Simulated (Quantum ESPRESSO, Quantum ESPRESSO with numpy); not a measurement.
# Ba2SeO (invented, CuAu-ordered zincblende type): deformation potentials from strained cells, part 2 of 2

Wanted: volume and shear deformation potentials of Ba2SeO (invented, CuAu-ordered zincblende type), with elastic constants from the same runs. The cell was relaxed beforehand at this level; its volume lies 16.2 % under that of the starting entry.

Quantum ESPRESSO 7.5; DFT PBE, scalar-relativistic, plane waves, GBRV ultrasoft pseudopotentials.

So far. Step 2 (Ground state): At this level the gap is 1.83 eV on the k-mesh of the self-consistent run, which can miss the band edges. Step 3 (Effective masses): The refined gap is 1.832 eV, within a few meV of the value on the ground-state mesh. Spin–orbit coupling is left out, and with these heavy atoms it can move the edges and change the masses.

### 9. Strained cell: along x, +1 %

Contents of bands.in:

```
&CONTROL
  verbosity = 'high'
  calculation   = 'bands'
  prefix        = 'x'
  outdir        = './tmp'
  pseudo_dir    = './pseudo'
/
&SYSTEM
  nbnd = 24
  ibrav       = 0
  nat         = 4
  ntyp        = 3
  ecutwfc     = 45.0
  ecutrho     = 270.0
  occupations = 'fixed'
/
&ELECTRONS
  diago_full_acc = .true.
  diago_thr_init = 1.0d-9
  conv_thr         = 1.0d-10
  mixing_beta      = 0.7
  electron_maxstep = 100
/
ATOMIC_SPECIES
 O      15.9990  O.upf
 Se     78.9710  Se.upf
 Ba    137.3270  Ba.upf
CELL_PARAMETERS angstrom
     4.732207518    0.000000000    0.000000000
     0.000000000    4.685353978    0.000000000
     0.000000000    0.000000000    6.542255405
ATOMIC_POSITIONS crystal
 O      0.000000000   0.000000000  -0.000536852
 Se     0.500000000   0.500000000   0.498973368
 Ba     0.000000000   0.500000000   0.189161639
 Ba     0.500000000   0.000000000   0.812401845
K_POINTS crystal
 2
   0.000000000  0.000000000  0.000000000 1
   0.000000000  0.000000000  0.000000000 1
```

Run with:

```bash
OMP_NUM_THREADS=1 mpirun -n 4 pw.x -nk 4 -in bands.in > bands.out
```

Output:

```text
[banner, memory and clock lines left out]
Program PWSCF v.7.5

     Atomic positions and unit cell read from directory:
     ./tmp/x.save/

     Message from routine setup:
     using ibrav=0 with symmetry is DISCOURAGED, use correct ibrav instead

     Message from routine divide_et_impera:
     suboptimal parallelization: some nodes have no k-points

     G-vector sticks info

     bravais-lattice index     =            0
     lattice parameter (alat)  =       8.9426  a.u.
     unit-cell volume          =     978.8819 (a.u.)^3
     number of atoms/cell      =            4
[...]
End of band structure calculation

          k = 0.0000 0.0000 0.0000 (  4987 PWs)   bands (ev):

   -21.7031 -21.5992 -10.5773  -7.3451  -7.1042  -7.0902  -6.8057  -6.6932
    -6.6709  -5.3995   3.1755   3.5219   3.5828   3.5995   4.4248   4.4412
     6.2621   7.6862   8.5799   9.5054  10.0624  10.0722  10.7097  11.3259

          k = 0.0000 0.0000 0.0000 (  4987 PWs)   bands (ev):

   -21.7031 -21.5992 -10.5773  -7.3451  -7.1042  -7.0902  -6.8057  -6.6932
    -6.6709  -5.3995   3.1755   3.5219   3.5828   3.5995   4.4248   4.4412
     6.2621   7.6862   8.5799   9.5054  10.0624  10.0722  10.7097  11.3259

     XML data file, pseudopotentials, collected wavefunctions
```

Elapsed: 3.4 s, on 4 MPI ranks of Arm Neoverse V1, shared host; peak memory 0.16 GiB.

From the highest filled level of the list; bands 1 to 16 are filled. Levels at the listed points:

```tsv
k1	k2	k3	band 14 (eV)	band 15 (eV)	band 16 (eV)	band 17 (eV)	band 18 (eV)	band 19 (eV)
0	0	0	-0.8417	-0.0164	0	1.821	3.245	4.139
0	0	0	-0.8417	-0.0164	0	1.821	3.245	4.139
```

### 10. Ground state of the strained cell: along x, -1 %

The opposite sign, so that central differences cancel the even orders.

The cell differs from the one that the last finished run ended in (a 4.732 → 4.639 Å).

Contents of relax.in:

```
&CONTROL
  calculation   = 'relax'
  prefix        = 'x'
  outdir        = './tmp'
  pseudo_dir    = './pseudo'
  tprnfor       = .true.
  tstress       = .true.
  forc_conv_thr = 1.5d-04
  etot_conv_thr = 1.0d-06
  nstep         = 40
/
&SYSTEM
  ibrav       = 0
  nat         = 4
  ntyp        = 3
  ecutwfc     = 45.0
  ecutrho     = 270.0
  occupations = 'fixed'
  nbnd        = 18
/
&ELECTRONS
  conv_thr         = 1.0d-10
  mixing_beta      = 0.7
  electron_maxstep = 100
/
&IONS
/
ATOMIC_SPECIES
 O      15.9990  O.upf
 Se     78.9710  Se.upf
 Ba    137.3270  Ba.upf
CELL_PARAMETERS angstrom
     4.638500438    0.000000000    0.000000000
     0.000000000    4.685353978    0.000000000
     0.000000000    0.000000000    6.542255405
ATOMIC_POSITIONS crystal
 O      0.000000000   0.000000000   0.000000000
 Se     0.500000000   0.500000000   0.500000000
 Ba     0.000000000   0.500000000   0.188431435
 Ba     0.500000000   0.000000000   0.811568565
K_POINTS automatic
 4 4 4 0 0 0
```

Run with:

```bash
OMP_NUM_THREADS=1 mpirun -n 4 pw.x -nk 4 -in relax.in > relax.out
```

Output:

```text
[banner, memory and clock lines left out]
Program PWSCF v.7.5

     Message from routine setup:
     using ibrav=0 with symmetry is DISCOURAGED, use correct ibrav instead

     G-vector sticks info

     bravais-lattice index     =            0
     lattice parameter (alat)  =       8.7655  a.u.
     unit-cell volume          =     959.4981 (a.u.)^3
     number of atoms/cell      =            4
     number of atomic types    =            3
     number of electrons       =        32.00
[...]
bfgs converged in   6 scf cycles and   5 bfgs steps
     (criteria: energy <  1.0E-06 Ry, force <  1.5E-04 Ry/Bohr)

     End of BFGS Geometry Optimization

     Final energy             =    -216.9218593531 Ry

     File ./tmp/x.bfgs deleted, as requested
Begin final coordinates

ATOMIC_POSITIONS (crystal)
[...]
Ba               0.0000000000        0.5000000000        0.1878434211
Ba               0.5000000000        0.0000000000        0.8104935592
End final coordinates

     XML data file, charge density, pseudopotentials, collected wavefunctions
[key lines of the parts left out:]
!    total energy              =    -216.92185935 Ry
convergence has been achieved in   7 iterations
```

Run time: 1.8 min. Hardware: 4 MPI ranks; peak memory 0.22 GiB; 7 min of CPU time.

The steps of the relaxation:

```tsv
step	energy less that of the first step (eV)	largest force (eV/Å)
1	0.0000	0.0512
2	-0.0001	0.0436
3	-0.0002	0.0352
4	-0.0004	0.0226
5	-0.0005	0.0039
6	-0.0005	0.0019
```

The relaxed structure:

```xyz
4
Lattice="4.6385 0.0000 0.0000 0.0000 4.6854 0.0000 0.0000 0.0000 6.5423" Properties=species:S:1:pos:R:3 pbc="T T T"
O     0.0000    0.0000    0.0041
Se    2.3193    2.3427    3.2779
Ba    0.0000    2.3427    1.2289
Ba    2.3193    0.0000    5.3025
```

First to last step the energy falls by 0.000 eV; the largest move, 0.007 Å, is that of Ba4.

### 11. Strained cell: along x, -1 %

bands.in: that of step 9 with these lines changed.

```diff
@@ -28,3 +28,3 @@
 CELL_PARAMETERS angstrom
-     4.732207518    0.000000000    0.000000000
+     4.638500438    0.000000000    0.000000000
      0.000000000    4.685353978    0.000000000
@@ -32,6 +32,6 @@
 ATOMIC_POSITIONS crystal
- O      0.000000000   0.000000000  -0.000536852
- Se     0.500000000   0.500000000   0.498973368
- Ba     0.000000000   0.500000000   0.189161639
- Ba     0.500000000   0.000000000   0.812401845
+ O      0.000000000   0.000000000   0.000630235
+ Se     0.500000000   0.500000000   0.501032785
+ Ba     0.000000000   0.500000000   0.187843421
+ Ba     0.500000000   0.000000000   0.810493559
 K_POINTS crystal
```

Run with:

```bash
OMP_NUM_THREADS=1 mpirun -n 4 pw.x -nk 4 -in bands.in > bands.out
```

Output:

```text
[banner, memory and clock lines left out]
Program PWSCF v.7.5

     Atomic positions and unit cell read from directory:
     ./tmp/x.save/

     Message from routine setup:
     using ibrav=0 with symmetry is DISCOURAGED, use correct ibrav instead

     Message from routine divide_et_impera:
     suboptimal parallelization: some nodes have no k-points

     G-vector sticks info

     bravais-lattice index     =            0
     lattice parameter (alat)  =       8.7655  a.u.
     unit-cell volume          =     959.4981 (a.u.)^3
     number of atoms/cell      =            4
[...]
End of band structure calculation

          k = 0.0000 0.0000 0.0000 (  4887 PWs)   bands (ev):

   -21.4832 -21.3713 -10.4838  -7.1744  -6.8914  -6.8800  -6.5817  -6.4721
    -6.4512  -5.1826   3.2911   3.6435   3.7020   3.7188   4.6041   4.6216
     6.4486   7.8681   8.7562   9.7547  10.2982  10.3076  10.8975  11.4976

          k = 0.0000 0.0000 0.0000 (  4887 PWs)   bands (ev):

   -21.4832 -21.3713 -10.4838  -7.1744  -6.8914  -6.8800  -6.5817  -6.4721
    -6.4512  -5.1826   3.2911   3.6435   3.7020   3.7188   4.6041   4.6216
     6.4486   7.8681   8.7562   9.7547  10.2982  10.3076  10.8975  11.4976

     XML data file, pseudopotentials, collected wavefunctions
```

Run time: 3.3 s. Hardware: 4 MPI ranks; peak memory 0.16 GiB.

From the highest filled level of the list; bands 1 to 16 are filled. Levels at the listed points:

```tsv
k1	k2	k3	band 14 (eV)	band 15 (eV)	band 16 (eV)	band 17 (eV)	band 18 (eV)	band 19 (eV)
0	0	0	-0.9028	-0.0175	0	1.827	3.246	4.135
0	0	0	-0.9028	-0.0175	0	1.827	3.246	4.135
```

### 12. Ground state of the strained cell: along z, +1 %

A stretch along z gives the potentials and stresses for that axis.

The cell differs from the one that the last finished run ended in (a 4.639 → 4.685 Å, c 6.542 → 6.608 Å).

relax.in: that of step 10 with these lines changed.

```diff
@@ -32,5 +32,5 @@
 CELL_PARAMETERS angstrom
-     4.638500438    0.000000000    0.000000000
+     4.685353978    0.000000000    0.000000000
      0.000000000    4.685353978    0.000000000
-     0.000000000    0.000000000    6.542255405
+     0.000000000    0.000000000    6.607677959
 ATOMIC_POSITIONS crystal
```

Run with:

```bash
OMP_NUM_THREADS=1 mpirun -n 4 pw.x -nk 4 -in relax.in > relax.out
```

Output:

```text
[banner, memory and clock lines left out]
Program PWSCF v.7.5

     Message from routine setup:
     using ibrav=0 with symmetry is DISCOURAGED, use correct ibrav instead

     G-vector sticks info

     bravais-lattice index     =            0
     lattice parameter (alat)  =       8.8540  a.u.
     unit-cell volume          =     978.8819 (a.u.)^3
     number of atoms/cell      =            4
     number of atomic types    =            3
     number of electrons       =        32.00
[...]
bfgs converged in   6 scf cycles and   5 bfgs steps
     (criteria: energy <  1.0E-06 Ry, force <  1.5E-04 Ry/Bohr)

     End of BFGS Geometry Optimization

     Final energy             =    -216.9219686086 Ry

     File ./tmp/x.bfgs deleted, as requested
Begin final coordinates

ATOMIC_POSITIONS (crystal)
[...]
Ba               0.0000000000        0.5000000000        0.1896272191
Ba               0.5000000000        0.0000000000        0.8103727809
End final coordinates

     XML data file, charge density, pseudopotentials, collected wavefunctions
[key lines of the parts left out:]
!    total energy              =    -216.92196861 Ry
convergence has been achieved in   7 iterations
```

The job ended after 90 s (4 MPI ranks; peak memory 0.22 GiB; 6 min of CPU time).

### 13. Strained cell: along z, +1 %

bands.in: that of step 11 with these lines changed.

```diff
@@ -28,10 +28,10 @@
 CELL_PARAMETERS angstrom
-     4.638500438    0.000000000    0.000000000
+     4.685353978    0.000000000    0.000000000
      0.000000000    4.685353978    0.000000000
-     0.000000000    0.000000000    6.542255405
+     0.000000000    0.000000000    6.607677959
 ATOMIC_POSITIONS crystal
- O      0.000000000   0.000000000   0.000630235
- Se     0.500000000   0.500000000   0.501032785
- Ba     0.000000000   0.500000000   0.187843421
- Ba     0.500000000   0.000000000   0.810493559
+ O      0.000000000   0.000000000   0.000000000
+ Se     0.500000000   0.500000000   0.500000000
+ Ba     0.000000000   0.500000000   0.189627219
+ Ba     0.500000000   0.000000000   0.810372781
 K_POINTS crystal
```

Run with:

```bash
OMP_NUM_THREADS=1 mpirun -n 4 pw.x -nk 4 -in bands.in > bands.out
```

Output:

```text
[banner, memory and clock lines left out]
Program PWSCF v.7.5

     Atomic positions and unit cell read from directory:
     ./tmp/x.save/

     Message from routine setup:
     using ibrav=0 with symmetry is DISCOURAGED, use correct ibrav instead

     Message from routine divide_et_impera:
     suboptimal parallelization: some nodes have no k-points

     G-vector sticks info

     bravais-lattice index     =            0
     lattice parameter (alat)  =       8.8540  a.u.
     unit-cell volume          =     978.8819 (a.u.)^3
     number of atoms/cell      =            4
[...]
End of band structure calculation

          k = 0.0000 0.0000 0.0000 (  4927 PWs)   bands (ev):

   -21.6959 -21.6012 -10.5987  -7.3382  -7.0863  -7.0863  -6.8006  -6.6821
    -6.6821  -5.3763   3.1649   3.5115   3.5766   3.5766   4.4475   4.4475
     6.2524   7.6959   8.5577   9.5779  10.1050  10.1050  10.6325  11.2356

          k = 0.0000 0.0000 0.0000 (  4927 PWs)   bands (ev):

   -21.6959 -21.6012 -10.5987  -7.3382  -7.0863  -7.0863  -6.8006  -6.6821
    -6.6821  -5.3763   3.1649   3.5115   3.5766   3.5766   4.4475   4.4475
     6.2524   7.6959   8.5577   9.5779  10.1050  10.1050  10.6325  11.2356

     XML data file, pseudopotentials, collected wavefunctions
```

Wall time 3.4 s (4 MPI ranks); peak memory 0.16 GiB; 13 s of CPU time.

From the highest filled level of the list; bands 1 to 16 are filled. Levels at the listed points:

```tsv
k1	k2	k3	band 14 (eV)	band 15 (eV)	band 16 (eV)	band 17 (eV)	band 18 (eV)	band 19 (eV)
0	0	0	-0.8709	0	0	1.805	3.248	4.11
0	0	0	-0.8709	0	0	1.805	3.248	4.11
```

### 14. Ground state of the strained cell: along z, -1 %

The same strain reversed: the difference of the two runs gives the linear term.

The cell differs from the one that the last finished run ended in (c 6.608 → 6.477 Å).

relax.in: that of step 12 with these lines changed.

```diff
@@ -34,3 +34,3 @@
      0.000000000    4.685353978    0.000000000
-     0.000000000    0.000000000    6.607677959
+     0.000000000    0.000000000    6.476832851
 ATOMIC_POSITIONS crystal
```

Run with:

```bash
OMP_NUM_THREADS=1 mpirun -n 4 pw.x -nk 4 -in relax.in > relax.out
```

Output:

```text
[banner, memory and clock lines left out]
Program PWSCF v.7.5

     Message from routine setup:
     using ibrav=0 with symmetry is DISCOURAGED, use correct ibrav instead

     G-vector sticks info

     bravais-lattice index     =            0
     lattice parameter (alat)  =       8.8540  a.u.
     unit-cell volume          =     959.4981 (a.u.)^3
     number of atoms/cell      =            4
     number of atomic types    =            3
     number of electrons       =        32.00
[...]
bfgs converged in   6 scf cycles and   5 bfgs steps
     (criteria: energy <  1.0E-06 Ry, force <  1.5E-04 Ry/Bohr)

     End of BFGS Geometry Optimization

     Final energy             =    -216.9219245376 Ry

     File ./tmp/x.bfgs deleted, as requested
Begin final coordinates

ATOMIC_POSITIONS (crystal)
[...]
Ba               0.0000000000        0.5000000000        0.1873625827
Ba               0.5000000000        0.0000000000        0.8126374173
End final coordinates

     XML data file, charge density, pseudopotentials, collected wavefunctions
[key lines of the parts left out:]
!    total energy              =    -216.92192454 Ry
convergence has been achieved in   7 iterations
```

Run time: 88 s. Hardware: 4 MPI ranks; peak memory 0.22 GiB.

### 15. Strained cell: along z, -1 %

bands.in: that of step 13 with these lines changed.

```diff
@@ -30,3 +30,3 @@
      0.000000000    4.685353978    0.000000000
-     0.000000000    0.000000000    6.607677959
+     0.000000000    0.000000000    6.476832851
 ATOMIC_POSITIONS crystal
@@ -34,4 +34,4 @@
  Se     0.500000000   0.500000000   0.500000000
- Ba     0.000000000   0.500000000   0.189627219
- Ba     0.500000000   0.000000000   0.810372781
+ Ba     0.000000000   0.500000000   0.187362583
+ Ba     0.500000000   0.000000000   0.812637417
 K_POINTS crystal
```

Run with:

```bash
OMP_NUM_THREADS=1 mpirun -n 4 pw.x -nk 4 -in bands.in > bands.out
```

Output:

```text
[banner, memory and clock lines left out]
Program PWSCF v.7.5

     Atomic positions and unit cell read from directory:
     ./tmp/x.save/

     Message from routine setup:
     using ibrav=0 with symmetry is DISCOURAGED, use correct ibrav instead

     Message from routine divide_et_impera:
     suboptimal parallelization: some nodes have no k-points

     G-vector sticks info

     bravais-lattice index     =            0
     lattice parameter (alat)  =       8.8540  a.u.
     unit-cell volume          =     959.4981 (a.u.)^3
     number of atoms/cell      =            4
[...]
End of band structure calculation

          k = 0.0000 0.0000 0.0000 (  4879 PWs)   bands (ev):

   -21.4838 -21.3756 -10.4619  -7.1790  -6.8969  -6.8969  -6.5890  -6.4625
    -6.4625  -5.2069   3.3030   3.6528   3.7256   3.7256   4.5983   4.5983
     6.4590   7.8582   8.7788   9.6783  10.2631  10.2631  10.9791  11.5913

          k = 0.0000 0.0000 0.0000 (  4879 PWs)   bands (ev):

   -21.4838 -21.3756 -10.4619  -7.1790  -6.8969  -6.8969  -6.5890  -6.4625
    -6.4625  -5.2069   3.3030   3.6528   3.7256   3.7256   4.5983   4.5983
     6.4590   7.8582   8.7788   9.6783  10.2631  10.2631  10.9791  11.5913

     XML data file, pseudopotentials, collected wavefunctions
```

The job ended after 3.3 s (4 MPI ranks; peak memory 0.16 GiB; 13 s of CPU time).

From the highest filled level of the list; bands 1 to 16 are filled. Levels at the listed points:

```tsv
k1	k2	k3	band 14 (eV)	band 15 (eV)	band 16 (eV)	band 17 (eV)	band 18 (eV)	band 19 (eV)
0	0	0	-0.8726	0	0	1.861	3.26	4.181
0	0	0	-0.8726	0	0	1.861	3.26	4.181
```

### 16. Deformation potentials

Levels of different cells share no zero. Differences between bands need none; single edges are taken against the potential at the nuclei and a deep semicore band.

This step: DFT PBE, scalar-relativistic, plane waves, GBRV ultrasoft pseudopotentials (Quantum ESPRESSO with numpy post-processing).

Numbers from this step:

```
modulus for uniform scaling (Voigt)     : 34.1 GPa
conduction volume potential             : 1.424 eV, from the deepest semicore band
valence volume potential                : 2.576 eV, from the deepest semicore band
longitudinal constants                  : 47.7, 47.7, 32 GPa, along x, y and z of the run's Cartesian frame, ions relaxed
effective acoustic potentials           : 1.4, 2.89 eV, electrons and holes, as the scattering model takes them: the volume part, with a shear part where a uniaxial potential or b and d were obtained; below cubic symmetry the r.m.s. over the strain directions that were run, each counted once
bulk modulus                            : 31.9 GPa
volume deformation potential of the gap : -1.152 eV, dE_gap/dlnV
pressure coefficient of the gap         : 95 meV/GPa
```

Central differences at +-0.01; hydro per unit volume strain; mean over a degenerate set; potential at the nuclei: smooth potential under a Gaussian of 0.2 Å, mean over atoms; neither reference gives absolute potentials. Deformation, by row:

```tsv
strain	band	point	kx (Å⁻¹)	ky (Å⁻¹)	kz (Å⁻¹)	dE/d(strain), from the electrostatic potential at the nuclei (eV)	the same from the deepest semicore band (eV)	lowest branch less the mean (eV)	highest branch less the mean (eV)
hydro	conduction	Γ	0	0	0	0.556	1.424	-	-
hydro	valence	Γ	0	0	0	1.708	2.576	0	0
xx	conduction	Γ	0	0	0	0.958	1.915	-	-
xx	valence	Γ	0	0	0	1.288	2.245	-0.847	0.847
zz	conduction	Γ	0	0	0	-0.249	0.526	-	-
zz	valence	Γ	0	0	0	2.54	3.316	0	0
```

One per cent more volume, by uniform scaling, moves the gap of 1.83 eV by -12 meV.

### 17. What came out

| Item | Value |
| --- | --- |
| modulus for uniform scaling (Voigt) | 34.1 GPa |
| conduction volume potential | 1.424 eV, from the deepest semicore band |
| valence volume potential | 2.576 eV, from the deepest semicore band |
| longitudinal constants | 47.7, 47.7, 32 GPa, along x, y and z of the run's Cartesian frame, ions relaxed |
| effective acoustic potentials | 1.4, 2.89 eV, electrons and holes, as the scattering model takes them: the volume part, with a shear part where a uniaxial potential or b and d were obtained; below cubic symmetry the r.m.s. over the strain directions that were run, each counted once |
| bulk modulus | 31.9 GPa |
| volume deformation potential of the gap | -1.152 eV, dE_gap/dlnV |
| pressure coefficient of the gap | 95 meV/GPa |

**Reading.** The gap changes by -1.15 eV per unit of uniform volume strain, and by 95 meV per GPa of hydrostatic pressure. Uniform shrinking of the cell opens the gap. Pressure strains the axes unevenly, so the pressure coefficient follows from the strain along each axis and is not the volume potential over the bulk modulus. Differences between bands need no reference. Shifts of a single edge depend on the reference, and neither one used here is absolute. Spin–orbit coupling is left out, which can shift and split bands of the heavier elements. The structure was built on a prototype and is not known to exist; its stability against other structures was not tested. Below cubic symmetry pressure strains the axes unequally, so the pressure coefficient is built from the potentials along the axes and differs from −a/B.

[Launcher and loader lines and one remark on files are left out of these logs.]

[Logs are printed without paths, hosts, clocks, repeated set-up lines and the standing remarks that a program may print on its own settings, such as how far it seeks lower states.]

[Hosts, paths, dates, database ids (printed as entryN), source tags and the programs' standing remarks are cut or masked in the printed files.]
